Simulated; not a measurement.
# MgI2/MgI2/MgI2 (1T multilayer): the gap up the ladder of methods

What gap does each level of theory give for MgI2/MgI2/MgI2 (1T multilayer), and in what time?

Calculated with an electronic-structure code; density functionals, hybrids and G0W0, plane waves, PAW.

### Step 1. The starting structure

The cell holds 9 atoms: 3 Mg and 6 I. Its edges and angles: a = 4.064 Å, b = 4.064 Å, c = 56.300 Å, α = 90.0°, β = 90.0°, γ = 120.0°. It derives from I2Mg1. Regions: layer 1 (MgI2), 3 atoms (1 Mg and 2 I); layer 2 (MgI2), 3 atoms (1 Mg and 2 I); layer 3 (MgI2), 3 atoms (1 Mg and 2 I). Vacuum lies along c.

The structure was relaxed with PBEsol-D3(BJ). In the band run's own cell and settings the largest force is 0.07 eV/Å. The runs that relaxed it are not among those shown. Spin-orbit coupling is left out unless a step names it. The default PAW set here is soft_2. Its files were made with PBE. The Coulomb interaction is cut off across the vacuum.

### Step 2. PBEsol on the 6×6×1 mesh

Levels along a band path and on the mesh show where this functional puts the band edges.

This step: DFT, PBEsol, plane waves, PAW.

Contents of input.yaml:

```yaml
crystal:
  lattice:
    - [4.0644261213, 0.0, 0.0]
    - [-2.0322130607, 3.5198962729, 0.0]
    - [0.0, 0.0, 56.3]
  atoms:
    - { symbol: Mg, position: [0.0, 0.0, 0.382909223] }
    - { symbol: I, position: [0.3333333333, 0.6666666667, 0.4126344329] }
    - { symbol: I, position: [0.6666666667, 0.3333333333, 0.353086337] }
    - { symbol: Mg, position: [0.0, 0.0, 0.5] }
    - { symbol: I, position: [0.3333333333, 0.6666666667, 0.529656944] }
    - { symbol: I, position: [0.6666666667, 0.3333333333, 0.470343056] }
    - { symbol: Mg, position: [0.0, 0.0, 0.617090777] }
    - { symbol: I, position: [0.3333333333, 0.6666666667, 0.646913663] }
    - { symbol: I, position: [0.6666666667, 0.3333333333, 0.5873655671] }
  periodic: [true, true, false]
kpoints:
  mp_grid: { grid: [6, 6, 1] }
  band_path:
    path:
      - [0, 0, 0]
      - [0.5, 0, 0]
      - [0.3333333333333, 0.3333333333333, 0]
      - [0, 0, 0]
    npoints: 10
hamiltonian:
  xc: pbesol
scf:
  occupations: { method: fermi_dirac, width: 0.02 }
  n_extra_bands: 7
output:
  eigenvalues: true
  forces: true
  stress: true
  write_density: true
  write_potential: true
  elf: true
  volumetric_format: npy
```

Launch:

```bash
$ dft run input.yaml --threads 8 --pin off --max-ram 17510MiB --backend cpu --events-out ev --progress --plain --runs-dir out
```

Numbers of over 12 decimals in the logs are rounded to 6 here.

Log:

```text
scf.n_extra_bands = 7 over 66 filled bands (N_el = 132.0): the run solves 73 bands
Engine: dft, aarch64-unknown-linux-gnu
Pseudopotentials: kind: paw
Pseudopotential: Mg, paw, valence charge 10, recommended cutoff 420 eV (normal), Mg.paw
Pseudopotential: I, paw, valence charge 17, recommended cutoff 420 eV (normal), I.paw
Functional definition: PBEsol
  exchange = pbesol_x
  correlation = pbesol_c
Crystal: 9 atoms, lattice volume = 805.448 Å³
Basis set: ecut = 420 eV, 15741 PW (Γ), exchange–correlation on 60×60×768 points (8 copies of the dense FFT grid, shifted against one another)
Bands: 73, of which v1, the nominal top of the filled ones, is band 66 counted from 1 (65 counted from 0)
Symmetry: 12 space group operations
Space group: P-3m1 (ITA 164), of the structure as read, at distance tolerance 9.3e-5 Å
k-points: 7 of 36
Non-local potential: Mg, projectors of the file, l = 0: 3, l = 1: 2, l = 2: 1
Non-local potential: I, projectors of the file, l = 0: 2, l = 1: 2, l = 2: 2, l = 3: 2
PAW form: soft (Blöchl's): semilocal exchange-correlation on the pseudo side does not see the compensation charge
PAW frozen core: Mg, regenerated for the run's functional, and the local potential with it (the file was generated under x = pbe(κ = 0.804, μ = 0.219515), c = pbe(β = 0.066725))
PAW frozen core: I, regenerated for the run's functional, and the local potential with it (the file was generated under x = pbe(κ = 0.804, μ = 0.219515), c = pbe(β = 0.066725))
PAW one-centre angular grid: Mg, 110 points (default); XC on 64 Gauss nodes
PAW one-centre angular grid: I, 590 points (default); XC on 64 Gauss nodes
Initial density: superposition of atomic densities (neutral atoms: chi_scale 0, normalization atom), corrected by the library's trained network
Initial wavefunctions: pseudopotential atomic-orbital guess
Functional: x = pbesol(κ = 0.804, μ = 0.123457), c = pbesol(β = 0.046)
SCF iter   1: F=—  HF=-50339.383923 eV  |F-HF|=—  |Δ(HF+E_count)|=         —  Δρ=1.38e-3  dr2=2.35e-2  ethr=1.77e-3  ⟨swp⟩=20.4  Hψ=3480  notcnv=0
preconditioner: auto → Resta (q_TF=auto, 2.018 Å⁻¹)  ε∞=1.9  [insulator: Δε(μ)=3.454 eV  Ē_g=9.302 eV  σ=0.020 eV  W_gap=1.00  n_scr=138 (ndim 8)  ℏωp=9.1 eV  f_vac=0.643  D(μ)=0.00/eV (n_scr^D=0)  ε∞_Penn≈1.9  vacuum switching on, ρ_ref=6.3e-3 e/Å³]
SCF iter   2: F=—  HF=-50339.373492 eV  |F-HF|=—  |Δ(HF+E_count)|=   1.04e-2  Δρ=6.40e-4  dr2=3.87e-3  ethr=1.78e-5  ⟨swp⟩=4.9  Hψ=1393  notcnv=0  defer=11
SCF iter   3: F=—  HF=-50339.373733 eV  |F-HF|=—  |Δ(HF+E_count)|=   2.41e-4  Δρ=2.93e-4  dr2=1.07e-3  ethr=2.93e-6  ⟨swp⟩=4.0  Hψ=1155  notcnv=0  defer=11
SCF iter   4: F=—  HF=-50339.373929 eV  |F-HF|=—  |Δ(HF+E_count)|=   1.96e-4  Δρ=1.02e-4  dr2=9.87e-5  ethr=8.08e-7  ⟨swp⟩=2.9  Hψ=667  notcnv=0  defer=11
SCF iter   5: F=—  HF=-50339.374185 eV  |F-HF|=—  |Δ(HF+E_count)|=   2.55e-4  Δρ=1.94e-5  dr2=7.71e-6  ethr=7.48e-8  ⟨swp⟩=3.0  Hψ=800  notcnv=0  defer=11
SCF iter   6: F=—  HF=-50339.374187 eV  |F-HF|=—  |Δ(HF+E_count)|=   2.20e-6  Δρ=7.36e-6  dr2=3.66e-7  ethr=5.84e-9  ⟨swp⟩=3.1  Hψ=839  notcnv=0  defer=11
SCF iter   7: F=-50339.374189 eV  HF=-50339.374189 eV  |F-HF|=5.03e-8  |Δ(HF+E_count)|=   1.93e-6  Δρ=2.05e-6  dr2=6.03e-8  ethr=7.58e-11  ⟨swp⟩=27.4  Hψ=5010  notcnv=0
SCF 1 converged in 7 iterations: F = -50339.374189 eV  dr2 = 6.03e-8
[...]
NSCF: frozen V_eff on 31 k-points
SCF converged after 7 iterations
Free energy (F): -50339.374189 eV
Harris-Foulkes:  -50339.374189 eV  (|F-HF|=5.03e-8)
Internal energy: -50339.374189 eV  (E = F + TS)
E sigma→0 (E₀):  -50339.374189 eV
Fermi energy:    -4.485611 eV
--- Per-component energies (eV) ---
  E_band       = -4844.884506
  E_kinetic    = 1367.367837
  E_local      = -855506.981883  (includes V_loc(G=0)·N_el)
  E_nonlocal   = -242.992916
  E_hartree    = 426505.526416
  E_xc         = -850.736053
  E_vxc        = -884.494411  (∫ρ·V_xc dr)
  E_paw        = -29266.601006  (= ΣΔE_a)
  E_vpaw       = -2588.903606  (= ΣTr[D̂ρ^β])
  E_aug_tail   = 0.000049  (compensation charges beyond the density's cutoff)
  E_ewald      = 407652.393927
  E_core_change = 2.649439  (= ΣΔE_core)
  E_smearing   = -0.000000  (= −TS)
  E_closure    = -0.000000  (closes the sum)
  Σ components = -50339.374189   (vs F -50339.374189, Δ=0.00e0)
--- Forces (eV/Å), atoms counted from 1 ---
  atom   1  Mg    -0.00000000     0.00000000    -0.04020422
  atom   2  I      0.00000000    -0.00000000    -0.02957554
  atom   3  I     -0.00000000     0.00000000    -0.06912425
  atom   4  Mg     0.00000000    -0.00000000     0.00000000
  atom   5  I      0.00000000    -0.00000000    -0.00378694
  atom   6  I     -0.00000000     0.00000000     0.00378694
  atom   7  Mg     0.00000000    -0.00000000     0.04020422
  atom   8  I      0.00000000    -0.00000000     0.06912425
  atom   9  I      0.00000000     0.00000000     0.02957554
  max |Σ_I F_I| component: 2.08e-17 eV/Å
--- 2D stress c σ (N/m, compression-positive) ---
        2.719619      -0.000000       0.000000
        0.000000       2.719619       0.000000
        0.000000       0.000000       0.000000
  P = ½ c Tr σ = 2.7196 N/m
--- Band table (eV; the first three rows and the last of 7) ---
  k-point 0: bands = [... 62 lower, -6.2770, -6.2770, -6.2408, -6.2408, -2.3161, -1.9651 (-1.9651°), -1.5358 (-1.5358°), -1.4882 (-1.4882°), ... 3 higher]
  k-point 1: bands = [... 62 lower, -6.5004, -6.3879, -6.3838, -6.3181, -1.5397 (-1.5397°), -1.4364 (-1.4364°), -1.3107 (-1.3107°), -0.8469 (-0.8469°), ... 3 higher]
  k-point 2: bands = [... 62 lower, -6.8232, -6.7698, -6.6749, -6.5718, -2.4067, -2.1989, -2.0738, -1.2436, ... 3 higher]
  k-point 6: bands = [... 62 lower, -7.2164, -7.2164, -6.8867, -6.8867, -2.3826, -1.9465, -1.4455, -0.5035, ... 3 higher]
  ° read free of the cell's end (the report's vacuum.weakly_bound_levels)
```

It took 13 s on 8 threads of Arm Neoverse V1, shared host; peak memory 2.8 GiB.

Numbers from this step:

| Property | Result |
| --- | --- |
| filled bands | 66 |
| gap | 3.522 eV |
| valence top at | Γ |
| conduction bottom at | k = (0.450, 0.000, 0.000) |
| least direct gap | 3.925 eV |
| cell height | 56.3 Å |
| thickness between outer atoms | 16.54 Å |
| ionisation potential (top face) | 6.241 eV |
| electron affinity (top face) | 2.719 eV |

Over mesh and path the gap is 3.522 eV, from k = Γ to k = (0.450, 0.000, 0.000). The least direct gap found is 3.925 eV, at k = Γ. On the 6×6×1 mesh alone the same run gives 3.524 eV, so that mesh misses an edge of PBEsol: 3.524 − 3.522 = +0.002 eV.

### Step 3. PBEsol+SOC on the 6×6×1 mesh

This run has two-component orbitals with spin-orbit coupling.

This step: DFT, PBEsol with spin-orbit coupling, plane waves, PAW.

Edit input.yaml of step 2 so:

```diff
@@ -20,7 +20,7 @@
     path:
-      - [0, 0, 0]
-      - [0.5, 0, 0]
-      - [0.3333333333333, 0.3333333333333, 0]
-      - [0, 0, 0]
-    npoints: 10
+      - [0.0, 0.0, 0.0]
+      - [0.5, 0.0, 0.0]
+      - [0.3333333333, 0.3333333333, 0.0]
+      - [0.45, 0.0, 0.0]
+    npoints: 1
 hamiltonian:
@@ -28,4 +28,7 @@
 scf:
-  occupations: { method: fermi_dirac, width: 0.02 }
-  n_extra_bands: 7
+  occupations: { method: fixed }
+  n_extra_bands: 14
+magnetization:
+  noncollinear: true
+  spin_orbit: true
 output:
```

Log:

```text
[...]
non-collinear run that drives no moment, with spin-orbit: no starting moment large enough to seed its density (crystal.atoms[].spin), no starting occupations that ask for one, no magnetisation constraint and no magnetic field, so the semilocal B_xc is pinned to zero
Crystal: 9 atoms, lattice volume = 805.448 Å³
Basis set: ecut = 420 eV, 15741 PW (Γ), exchange–correlation on 60×60×768 points (8 copies of the dense FFT grid, shifted against one another)
Bands: 146, of which v1, the nominal top of the filled ones, is band 132 counted from 1 (131 counted from 0)
Symmetry: 12 space group operations + 12 with time reversal
[...]
k-points: 7 of 36
Projection manifold: j_resolved (fully-relativistic pseudo-atomic orbitals)
[...]
iter 1 solved again at ethr=1.06e-3 eV; its pass at ethr=3.10e-3 eV (dr2=1.41e0 eV) is discarded
[...]
atom   8  I      0.00000000    -0.00000000     0.08108990
  atom   9  I     -0.00000000     0.00000000     0.01806732
  max |Σ_I F_I| component: 3.47e-18 eV/Å
--- 2D stress c σ (N/m, compression-positive) ---
        2.863008      -0.000000       0.000000
        0.000000       2.863008       0.000000
        0.000000       0.000000       0.000000
  P = ½ c Tr σ = 2.8630 N/m
--- Band table (eV; the first three rows and the last of 7) ---
  k-point 0: bands = [... 128 lower, -5.9031, -5.9031, -5.8653, -5.8653, -2.3026, -2.3026, -1.9512 (-1.9512°), -1.9512 (-1.9512°), ... 10 higher]
  k-point 1: bands = [... 128 lower, -6.1885, -6.1885, -6.0056, -6.0056, -1.5303 (-1.5303°), -1.5303 (-1.5303°), -1.4276 (-1.4276°), -1.4276 (-1.4276°), ... 10 higher]
  k-point 2: bands = [... 128 lower, -6.4483, -6.4483, -6.3365, -6.3365, -2.3973, -2.3973, -2.1898, -2.1898, ... 10 higher]
  k-point 6: bands = [... 128 lower, -6.9532, -6.9532, -6.7506, -6.7506, -2.3795, -2.3795, -1.9453, -1.9453, ... 10 higher]
  ° read free of the cell's end (the report's vacuum.weakly_bound_levels)
[key lines of the parts left out:]
SCF converged after 9 iterations
Magnetization: |M| = 0.0000 μB,  M = (+0.0000, +0.0000, +0.0000) μB
Free energy (F): -50357.287854 eV
Fermi energy:    -5.865285 eV
```

It took 96 s on 8 threads; peak memory 8 GiB; 12 min of CPU time.

This step gave:

```
gap                             : 3.157 eV
valence top at                  : Γ
conduction bottom at            : k = (0.450, 0.000, 0.000)
least direct gap                : 3.563 eV
cell height                     : 56.3 Å
thickness between outer atoms   : 16.54 Å
ionisation potential (top face) : 5.865 eV
electron affinity (top face)    : 2.709 eV
```

Over mesh and listed points the gap is 3.157 eV, from k = Γ to k = (0.450, 0.000, 0.000). The least direct gap found is 3.563 eV, at k = Γ. On the 6×6×1 mesh alone the same run gives 3.159 eV, so that mesh misses an edge of PBEsol+SOC: 3.159 − 3.157 = +0.002 eV. PBEsol+SOC against PBEsol: 3.157 − 3.522 = −0.365 eV, with the same mesh, set of files (read in its fully relativistic form for the spin-orbit run) and cutoff, and both edges at the same k points. The spin-orbit run sees mesh and listed points alone, so its gap is an upper bound: the coupling can move an edge off these points, and the change over the zone, its sign included where it is small, is not known.

### Step 4. HSE06 on the 3×3×1 mesh

HSE06 mixes in a quarter of exact exchange at short range.

This step: DFT, HSE06, plane waves, PAW.

Edit input.yaml of step 3 so:

```diff
@@ -17,3 +17,3 @@
 kpoints:
-  mp_grid: { grid: [6, 6, 1] }
+  mp_grid: { grid: [3, 3, 1] }
   band_path:
@@ -26,16 +26,7 @@
 hamiltonian:
-  xc: pbesol
+  xc: hse06
 scf:
   occupations: { method: fixed }
-  n_extra_bands: 14
-magnetization:
-  noncollinear: true
-  spin_orbit: true
+  n_extra_bands: 7
 output:
   eigenvalues: true
-  forces: true
-  stress: true
-  write_density: true
-  write_potential: true
-  elf: true
-  volumetric_format: npy
```

Log:

```text
[...]
davidson cushion auto → on  (no smearing: the cushion is to keep the highest requested band from converging to the state above it; pin scf.eigensolver.cushion to override)
Crystal: 9 atoms, lattice volume = 805.448 Å³
Basis set: ecut = 420 eV, 15741 PW (Γ)
Bands: 73, of which v1, the nominal top of the filled ones, is band 66 counted from 1 (65 counted from 0)
Symmetry: 12 space group operations
[...]
k-points: 3 of 9
[...]
Internal energy: -50887.457873 eV  (E = F + TS)
E sigma→0 (E₀):  -50887.457873 eV
Fermi energy:    -6.855478 eV
[...]
--- Band table (eV) ---
  k-point 0: bands = [... 62 lower, -6.8934, -6.8934, -6.8555, -6.8555, -1.7613, -1.4533, -1.0047, -0.9768, ... 3 higher]
  k-point 1: bands = [... 62 lower, -7.4687, -7.3926, -7.3118, -7.2041, -1.9756, -1.7679, -1.6370, -0.7937, ... 3 higher]
  k-point 2: bands = [... 62 lower, -7.8698, -7.8698, -7.5243, -7.5243, -1.9808, -1.5261, -0.9910, -0.0273, ... 3 higher]
  the weakly bound empty levels are not read free of the cell's end (exact_exchange)
[key lines of the parts left out:]
Free energy (F): -50887.457873 eV
```

Run time: 2.1 min. Hardware: 8 threads; peak memory 7.8 GiB; 15 min of CPU time.

Numbers from this step:

```yaml
gap: 4.548 eV
valence_top_at: Γ
conduction_bottom_at: k = (0.450, 0.000, 0.000)
least_direct_gap: 5.025 eV
ionisation_potential_top_face: 6.855 eV
electron_affinity_top_face: 2.308 eV
exact_exchange_fraction: 0.25
```

Over mesh and listed points the gap is 4.548 eV, from k = Γ to k = (0.450, 0.000, 0.000). The least direct gap found is 5.025 eV, at k = (0.450, 0.000, 0.000). On the 3×3×1 mesh alone the same run gives 4.875 eV, so that mesh misses an edge of HSE06: 4.875 − 4.548 = +0.327 eV. HSE06 against PBEsol: 4.548 − 3.522 = +1.026 eV. The runs also differ in mesh (6×6×1 and 3×3×1), so how much of this comes from the functional alone is not known.

(Part 1 of 2 ends here.)

[Paths, hosts, dates, memory and timing lines, banners, echoed tables and standing remarks are left out of the program output.]

[Logs are printed without paths, hosts, clocks, repeated set-up lines and the standing remarks that a program may print on its own settings, such as how far it seeks lower states.]

[Runs of the session that timed out or met a known fault of the program may be left out.]

[Cells called generated may have been cut or substituted from an entry of the Crystallography Open Database or the Materials Project.]

[Hosts, paths, dates, database ids (printed as entryN), source tags and the programs' standing remarks are cut or masked in the printed files.]
